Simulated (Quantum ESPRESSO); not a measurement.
## Strain and the band edges of MgCdS2 (invented, alpha-NaFeO2 type)

Aim: how do the band edges of MgCdS2 (invented, alpha-NaFeO2 type) move and split under small strains? The cell was relaxed beforehand at this level; its volume lies 2.6 % under that of the starting entry.

Calculated with Quantum ESPRESSO 7.5; DFT PBEsol, scalar-relativistic, plane waves, GBRV ultrasoft pseudopotentials.

Most raw output is cut from this account.

### Step 1. Set-up

The structure is trigonal, space group R-3m (No. 166). Conventional cell: a = 3.752 Å, b = 3.752 Å, c = 18.342 Å, α = 90.00°, β = 90.00°, γ = 120.00°. Mg has 6 S at 2.61 Å nearest. Cd has 6 S at 2.69 Å nearest. Nearest to S lie 3 Mg at 2.61 Å and 3 Cd at 2.69 Å. Farther neighbours and most contacts between anions are not listed.

### Step 2. Ground state

The self-consistent density of the unstrained cell, on which its band runs build.

The input, scf.in:

```
 &control
    calculation='scf',
    prefix='x',
    outdir='./tmp',
    pseudo_dir='./pseudo',
    tprnfor=.true.,
    tstress=.true.,
 /
 &system
    ibrav=0,
    nat=4,
    ntyp=3,
    ecutwfc=45.0,
    ecutrho=270.0,
    occupations='fixed',
    nbnd=19,
 /
 &electrons
    conv_thr=1.0d-12,
    mixing_beta=0.7,
    electron_maxstep=100,
 /
ATOMIC_SPECIES
 Mg     24.3050  Mg.upf
 Cd    112.4140  Cd.upf
 S      32.0600  S.upf
CELL_PARAMETERS angstrom
     1.876186251    1.083216637    6.113877733
    -1.876186251    1.083216637    6.113877733
     0.000000000   -2.166433274    6.113877733
ATOMIC_POSITIONS crystal
 Mg     0.000000000   0.000000000   0.000000000
 Cd     0.500000000   0.500000000   0.500000000
 S      0.253775025   0.253775025   0.253775025
 S      0.746224975   0.746224975   0.746224975
K_POINTS automatic
 9 9 9 0 0 0
```

Launch:

```
$ OMP_NUM_THREADS=1 mpirun -n 4 pw.x -nk 4 -in scf.in > scf.out
```

It took 1.8 min on 4 MPI ranks of Arm Neoverse V1, shared host; peak memory 0.15 GiB.

This step gave:

- free energy: -3917.2864 eV
- energy per atom: -979.3216 eV
- volume per atom: 18.64 Å³
- pressure: 0.02300 GPa
- gap on the ground-state mesh: 1.461 eV

At this level the gap is 1.46 eV on the k-mesh of the self-consistent run, which can miss the band edges.

### Step 3. Effective masses

Central differences along 13 directions give the curvature at each extremum. Two step lengths are used, which the caption names.

The input, bands.in:

```
 &control
  verbosity = 'high'
    calculation='bands',
    prefix='x',
    outdir='./tmp',
    pseudo_dir='./pseudo',
 /
 &system
  nbnd = 27
    ibrav=0,
    nat=4,
    ntyp=3,
    ecutwfc=45.0,
    ecutrho=270.0,
    occupations='fixed',
 /
 &electrons
  diago_full_acc = .true.
  diago_thr_init = 1.0d-9
    conv_thr=1.0d-12,
    mixing_beta=0.7,
    electron_maxstep=100,
 /
ATOMIC_SPECIES
 Mg     24.3050  Mg.upf
 Cd    112.4140  Cd.upf
 S      32.0600  S.upf
CELL_PARAMETERS angstrom
     1.876186251    1.083216637    6.113877733
    -1.876186251    1.083216637    6.113877733
     0.000000000   -2.166433274    6.113877733
ATOMIC_POSITIONS crystal
 Mg     0.000000000   0.000000000   0.000000000
 Cd     0.500000000   0.500000000   0.500000000
 S      0.253775025   0.253775025   0.253775025
 S      0.746224975   0.746224975   0.746224975
K_POINTS crystal
 212
   0.000000000 -0.500000000 -0.500000000 1
   0.011944173 -0.511944173 -0.500000000 1
   0.006895971 -0.493104029 -0.513791943 1
   0.038922155 -0.461077845 -0.461077845 1
   0.013321994 -0.503569617 -0.509752376 1
   0.003569617 -0.513321994 -0.490247624 1
   0.035967925 -0.480923686 -0.472477881 1
  -0.019076314 -0.535967925 -0.527522119 1
      [... 204 more points cut here ...]
```

Launch:

```
$ OMP_NUM_THREADS=1 mpirun -n 4 pw.x -nk 4 -in bands.in > bands.out
```

The job ended after 3.2 min (4 MPI ranks; peak memory 0.11 GiB).

Numbers from this step:

```
gap                             : 1.321 eV
least direct gap at the extrema : 1.493 eV
```

Principal masses from central differences at 0.008 and 0.03 1/Å; none where several bands meet, where no mass tensor could be fitted or where the gap at the point is too small for a parabola; 0.04 and 0.08 1/Å away from Γ, extrapolated to zero step, since the plane-wave count jumps with k. Band extrema:

| band | point | k1 | k2 | k3 | valleys in the zone | degeneracy | E - E_VBM (eV) | direct gap there (eV) | m1 (m_e) | m2 (m_e) | m3 (m_e) | DOS mass of one valley (m_e) | conductivity mass (m_e) | non-parabolicity (1/eV) |
| --- | --- | --- | --- | --- | --- | --- | --- | --- | --- | --- | --- | --- | --- | --- |
| conduction | F | 0 | -0.5 | 0.5 | 3 | 1 | 1.321 | 1.493 | 0.218 | 0.251 | 0.489 | 0.299 | 0.283 | - |
| conduction | Γ | 0 | 0 | 0 | 1 | 1 | 2.172 | 2.507 | 0.161 | 0.175 | 0.175 | 0.17 | 0.17 | - |
| valence | T | -0.5 | -0.5 | -0.5 | 1 | 2 | 0 | 4.072 | - | - | - | - | - | - |
| valence | Γ-S_0 0.49 | 0 | 0.1674 | -0.1674 | 6 | 1 | -0.0172 | 3.967 | 0.281 | 1.29 | 3.22 | 1.05 | 0.646 | - |

The refined gap is 1.321 eV, 141 meV under the value on the ground-state mesh, which misses an extremum.

### Step 4. Ground state of the strained cell: uniform, +1 %

Uniform scaling of the cell gives the volume potentials and the stiffness against it.

The cell differs from the one that the last finished run ended in (a 6.486 → 6.551 Å, b 6.486 → 6.551 Å, c 6.486 → 6.551 Å).

The input, relax.in:

```
 &control
    calculation='relax',
    prefix='x',
    outdir='./tmp',
    pseudo_dir='./pseudo',
    tprnfor=.true.,
    tstress=.true.,
    forc_conv_thr=1.5d-04,
    etot_conv_thr=1.0d-06,
    nstep=40,
 /
 &system
    ibrav=0,
    nat=4,
    ntyp=3,
    ecutwfc=45.0,
    ecutrho=270.0,
    occupations='fixed',
    nbnd=19,
 /
 &electrons
    conv_thr=1.0d-10,
    mixing_beta=0.7,
    electron_maxstep=100,
 /
 &ions
 /
ATOMIC_SPECIES
 Mg     24.3050  Mg.upf
 Cd    112.4140  Cd.upf
 S      32.0600  S.upf
CELL_PARAMETERS angstrom
     1.894948113    1.094048803    6.175016510
    -1.894948113    1.094048803    6.175016510
     0.000000000   -2.188097607    6.175016510
ATOMIC_POSITIONS crystal
 Mg     0.000000000   0.000000000   0.000000000
 Cd     0.500000000   0.500000000   0.500000000
 S      0.253775025   0.253775025   0.253775025
 S      0.746224975   0.746224975   0.746224975
K_POINTS automatic
 6 6 6 0 0 0
```

Launch:

```
$ OMP_NUM_THREADS=1 mpirun -n 4 pw.x -nk 4 -in relax.in > relax.out
```

Wall time 2.1 min (4 MPI ranks); peak memory 0.17 GiB.

Hardly anything moved in the relaxation; the energy changed by under 0.2 meV an atom.

### Step 5. Strained cell: uniform, +1 %

The levels at the band extrema in this cell.

The input, bands.in:

```
 &control
  verbosity = 'high'
    calculation='bands',
    prefix='x',
    outdir='./tmp',
    pseudo_dir='./pseudo',
 /
 &system
  nbnd = 25
    ibrav=0,
    nat=4,
    ntyp=3,
    ecutwfc=45.0,
    ecutrho=270.0,
    occupations='fixed',
 /
 &electrons
  diago_full_acc = .true.
  diago_thr_init = 1.0d-9
    conv_thr=1.0d-10,
    mixing_beta=0.7,
    electron_maxstep=100,
 /
 ATOMIC_SPECIES
 Mg     24.3050  Mg.upf
 Cd    112.4140  Cd.upf
 S      32.0600  S.upf
CELL_PARAMETERS angstrom
     1.894948113    1.094048803    6.175016510
    -1.894948113    1.094048803    6.175016510
     0.000000000   -2.188097607    6.175016510
ATOMIC_POSITIONS crystal
 Mg     0.000000000   0.000000000   0.000000000
 Cd     0.500000000   0.500000000   0.500000000
 S      0.253573738   0.253573738   0.253573738
 S      0.746426262   0.746426262   0.746426262
K_POINTS crystal
 4
   0.000000000  0.500000000  0.500000000 1
   0.500000000  0.000000000  0.500000000 1
   0.500000000  0.500000000  0.000000000 1
   0.500000000  0.500000000  0.500000000 1
```

Launch:

```
$ OMP_NUM_THREADS=1 mpirun -n 4 pw.x -nk 4 -in bands.in > bands.out
```

Wall time 5.5 s (4 MPI ranks); peak memory 0.17 GiB; 22 s of CPU time.

From the highest filled level of the list; bands 1 to 17 are filled. Levels at the listed points:

| k1 | k2 | k3 | band 15 (eV) | band 16 (eV) | band 17 (eV) | band 18 (eV) | band 19 (eV) | band 20 (eV) |
| --- | --- | --- | --- | --- | --- | --- | --- | --- |
| 0 | 0.5 | 0.5 | -1.899 | -0.2401 | -0.1671 | 1.288 | 3.809 | 5.112 |
| 0.5 | 0 | 0.5 | -1.899 | -0.2401 | -0.1671 | 1.288 | 3.809 | 5.112 |
| 0.5 | 0.5 | 0 | -1.899 | -0.2401 | -0.1671 | 1.288 | 3.809 | 5.112 |
| 0.5 | 0.5 | 0.5 | -0.7118 | 0 | 0 | 3.929 | 4.064 | 6.947 |

### Step 6. Ground state of the strained cell: uniform, -1 %

The opposite sign, so that central differences cancel the even orders.

The cell differs from the one that the last finished run ended in (a 6.551 → 6.422 Å, b 6.551 → 6.422 Å, c 6.551 → 6.422 Å).

relax.in: that of step 4 with these lines changed.

```diff
@@ -32,5 +32,5 @@
 CELL_PARAMETERS angstrom
-     1.894948113    1.094048803    6.175016510
-    -1.894948113    1.094048803    6.175016510
-     0.000000000   -2.188097607    6.175016510
+     1.857424388    1.072384471    6.052738956
+    -1.857424388    1.072384471    6.052738956
+     0.000000000   -2.144768941    6.052738956
 ATOMIC_POSITIONS crystal
```

Launch:

```
$ OMP_NUM_THREADS=1 mpirun -n 4 pw.x -nk 4 -in relax.in > relax.out
```

Elapsed: 2 min, on 4 MPI ranks; peak memory 0.17 GiB; 7.8 min of CPU time.

No atom moved by 0.005 Å in the relaxation.

### Step 7. Strained cell: uniform, -1 %

bands.in: that of step 5 with these lines changed.

```diff
@@ -28,5 +28,5 @@
 CELL_PARAMETERS angstrom
-     1.894948113    1.094048803    6.175016510
-    -1.894948113    1.094048803    6.175016510
-     0.000000000   -2.188097607    6.175016510
+     1.857424388    1.072384471    6.052738956
+    -1.857424388    1.072384471    6.052738956
+     0.000000000   -2.144768941    6.052738956
 ATOMIC_POSITIONS crystal
@@ -34,4 +34,4 @@
  Cd     0.500000000   0.500000000   0.500000000
- S      0.253573738   0.253573738   0.253573738
- S      0.746426262   0.746426262   0.746426262
+ S      0.254021989   0.254021989   0.254021989
+ S      0.745978012   0.745978012   0.745978012
 K_POINTS crystal
```

Launch:

```
$ OMP_NUM_THREADS=1 mpirun -n 4 pw.x -nk 4 -in bands.in > bands.out
```

It took 4.7 s on 4 MPI ranks; peak memory 0.17 GiB.

From the highest filled level of the list; bands 1 to 17 are filled. Levels at the listed points:

| k1 | k2 | k3 | band 15 (eV) | band 16 (eV) | band 17 (eV) | band 18 (eV) | band 19 (eV) | band 20 (eV) |
| --- | --- | --- | --- | --- | --- | --- | --- | --- |
| 0 | 0.5 | 0.5 | -2.087 | -0.2679 | -0.1792 | 1.348 | 3.817 | 4.99 |
| 0.5 | 0 | 0.5 | -2.087 | -0.2679 | -0.1792 | 1.348 | 3.817 | 4.99 |
| 0.5 | 0.5 | 0 | -2.087 | -0.2679 | -0.1792 | 1.348 | 3.817 | 4.99 |
| 0.5 | 0.5 | 0.5 | -0.8215 | 0 | 0 | 4.214 | 4.236 | 7.065 |

### Step 8. Ground state of the strained cell: along x, +1 %

A stretch along x gives the potentials and stresses for that axis.

The cell differs from the one that the last finished run ended in (a 6.422 → 6.492 Å, b 6.422 → 6.492 Å, c 6.422 → 6.486 Å, γ 33.6 → 33.9°).

relax.in: that of step 6 with these lines changed.

```diff
@@ -32,5 +32,5 @@
 CELL_PARAMETERS angstrom
-     1.857424388    1.072384471    6.052738956
-    -1.857424388    1.072384471    6.052738956
-     0.000000000   -2.144768941    6.052738956
+     1.894948113    1.083216637    6.113877733
+    -1.894948113    1.083216637    6.113877733
+     0.000000000   -2.166433274    6.113877733
 ATOMIC_POSITIONS crystal
```

Launch:

```
$ OMP_NUM_THREADS=1 mpirun -n 4 pw.x -nk 4 -in relax.in > relax.out
```

Wall time 2.7 min (4 MPI ranks); peak memory 0.17 GiB; 11 min of CPU time.

Hardly anything moved in the relaxation; the energy changed by under 0.2 meV an atom.

### Step 9. Strained cell: along x, +1 %

bands.in: that of step 7 with these lines changed.

```diff
@@ -28,5 +28,5 @@
 CELL_PARAMETERS angstrom
-     1.857424388    1.072384471    6.052738956
-    -1.857424388    1.072384471    6.052738956
-     0.000000000   -2.144768941    6.052738956
+     1.894948113    1.083216637    6.113877733
+    -1.894948113    1.083216637    6.113877733
+     0.000000000   -2.166433274    6.113877733
 ATOMIC_POSITIONS crystal
@@ -34,4 +34,4 @@
  Cd     0.500000000   0.500000000   0.500000000
- S      0.254021989   0.254021989   0.254021989
- S      0.745978012   0.745978012   0.745978012
+ S      0.253714252   0.253714252   0.253782445
+ S      0.746285748   0.746285748   0.746217555
 K_POINTS crystal
```

Launch:

```
$ OMP_NUM_THREADS=1 mpirun -n 4 pw.x -nk 4 -in bands.in > bands.out
```

The job ended after 5 s (4 MPI ranks; peak memory 0.17 GiB; 20 s of CPU time).

From the highest filled level of the list; bands 1 to 17 are filled. Levels at the listed points:

```
 k1   k2   k3  band 15 (eV)  band 16 (eV)  band 17 (eV)  band 18 (eV)  band 19 (eV)  band 20 (eV)
  0  0.5  0.5        -1.948       -0.2404       -0.1608         1.311         3.838         5.075
0.5    0  0.5        -1.948       -0.2404       -0.1608         1.311         3.838         5.075
0.5  0.5    0        -1.919       -0.2928       -0.1723         1.286         3.772         5.054
0.5  0.5  0.5       -0.7511       -0.0401             0         4.008         4.093         6.994
```

### Step 10. Ground state of the strained cell: along x, -1 %

The cell differs from the one that the last finished run ended in (γ 33.9 → 33.3°; other edges change by under 0.2 %).

relax.in: that of step 8 with these lines changed.

```diff
@@ -32,4 +32,4 @@
 CELL_PARAMETERS angstrom
-     1.894948113    1.083216637    6.113877733
-    -1.894948113    1.083216637    6.113877733
+     1.857424388    1.083216637    6.113877733
+    -1.857424388    1.083216637    6.113877733
      0.000000000   -2.166433274    6.113877733
```

Launch:

```
$ OMP_NUM_THREADS=1 mpirun -n 4 pw.x -nk 4 -in relax.in > relax.out
```

The job ended after 3.5 min (4 MPI ranks; peak memory 0.17 GiB; 14 min of CPU time).

Hardly anything moved in the relaxation; the energy changed by under 0.2 meV an atom.

### Step 11. Strained cell: along x, -1 %

bands.in: that of step 9 with these lines changed.

```diff
@@ -28,4 +28,4 @@
 CELL_PARAMETERS angstrom
-     1.894948113    1.083216637    6.113877733
-    -1.894948113    1.083216637    6.113877733
+     1.857424388    1.083216637    6.113877733
+    -1.857424388    1.083216637    6.113877733
      0.000000000   -2.166433274    6.113877733
@@ -34,4 +34,4 @@
  Cd     0.500000000   0.500000000   0.500000000
- S      0.253714252   0.253714252   0.253782445
- S      0.746285748   0.746285748   0.746217555
+ S      0.253924355   0.253924355   0.253772279
+ S      0.746075645   0.746075645   0.746227721
 K_POINTS crystal
```

Launch:

```
$ OMP_NUM_THREADS=1 mpirun -n 4 pw.x -nk 4 -in bands.in > bands.out
```

Run time: 5.2 s. Hardware: 4 MPI ranks; peak memory 0.17 GiB.

From the highest filled level of the list; bands 1 to 17 are filled. Levels at the listed points:

```
 k1   k2   k3  band 15 (eV)  band 16 (eV)  band 17 (eV)  band 18 (eV)  band 19 (eV)  band 20 (eV)
  0  0.5  0.5        -2.051       -0.3097       -0.2274         1.284         3.747         4.989
0.5    0  0.5        -2.051       -0.3097       -0.2274         1.284         3.747         4.989
0.5  0.5    0        -2.013       -0.2546       -0.2173         1.306         3.811         5.014
0.5  0.5  0.5       -0.7747       -0.0428             0         4.092         4.169         6.966
```

### Step 12. Ground state of the strained cell: along z, +1 %

A stretch along z gives the potentials and stresses for that axis.

The cell differs from the one that the last finished run ended in (a 6.481 → 6.544 Å, b 6.481 → 6.544 Å, c 6.486 → 6.544 Å, α 33.6 → 33.3°, β 33.6 → 33.3°).

relax.in: that of step 10 with these lines changed.

```diff
@@ -32,5 +32,5 @@
 CELL_PARAMETERS angstrom
-     1.857424388    1.083216637    6.113877733
-    -1.857424388    1.083216637    6.113877733
-     0.000000000   -2.166433274    6.113877733
+     1.876186251    1.083216637    6.175016510
+    -1.876186251    1.083216637    6.175016510
+     0.000000000   -2.166433274    6.175016510
 ATOMIC_POSITIONS crystal
```

Launch:

```
$ OMP_NUM_THREADS=1 mpirun -n 4 pw.x -nk 4 -in relax.in > relax.out
```

The job ended after 90 s (4 MPI ranks; peak memory 0.17 GiB; 6 min of CPU time).

### Step 13. Strained cell: along z, +1 %

bands.in: that of step 11 with these lines changed.

```diff
@@ -28,5 +28,5 @@
 CELL_PARAMETERS angstrom
-     1.857424388    1.083216637    6.113877733
-    -1.857424388    1.083216637    6.113877733
-     0.000000000   -2.166433274    6.113877733
+     1.876186251    1.083216637    6.175016510
+    -1.876186251    1.083216637    6.175016510
+     0.000000000   -2.166433274    6.175016510
 ATOMIC_POSITIONS crystal
@@ -34,4 +34,4 @@
  Cd     0.500000000   0.500000000   0.500000000
- S      0.253924355   0.253924355   0.253772279
- S      0.746075645   0.746075645   0.746227721
+ S      0.253739820   0.253739820   0.253739820
+ S      0.746260180   0.746260180   0.746260180
 K_POINTS crystal
```

Launch:

```
$ OMP_NUM_THREADS=1 mpirun -n 4 pw.x -nk 4 -in bands.in > bands.out
```

Elapsed: 5.5 s, on 4 MPI ranks; peak memory 0.17 GiB.

[end of part 1 of 2]

[Launcher and loader lines and one remark on files are left out of these logs.]

[Logs are printed without paths, hosts, clocks, repeated set-up lines and the standing remarks that a program may print on its own settings, such as how far it seeks lower states.]

[Hosts, paths, dates, database ids (printed as entryN), source tags and the programs' standing remarks are cut or masked in the printed files.]
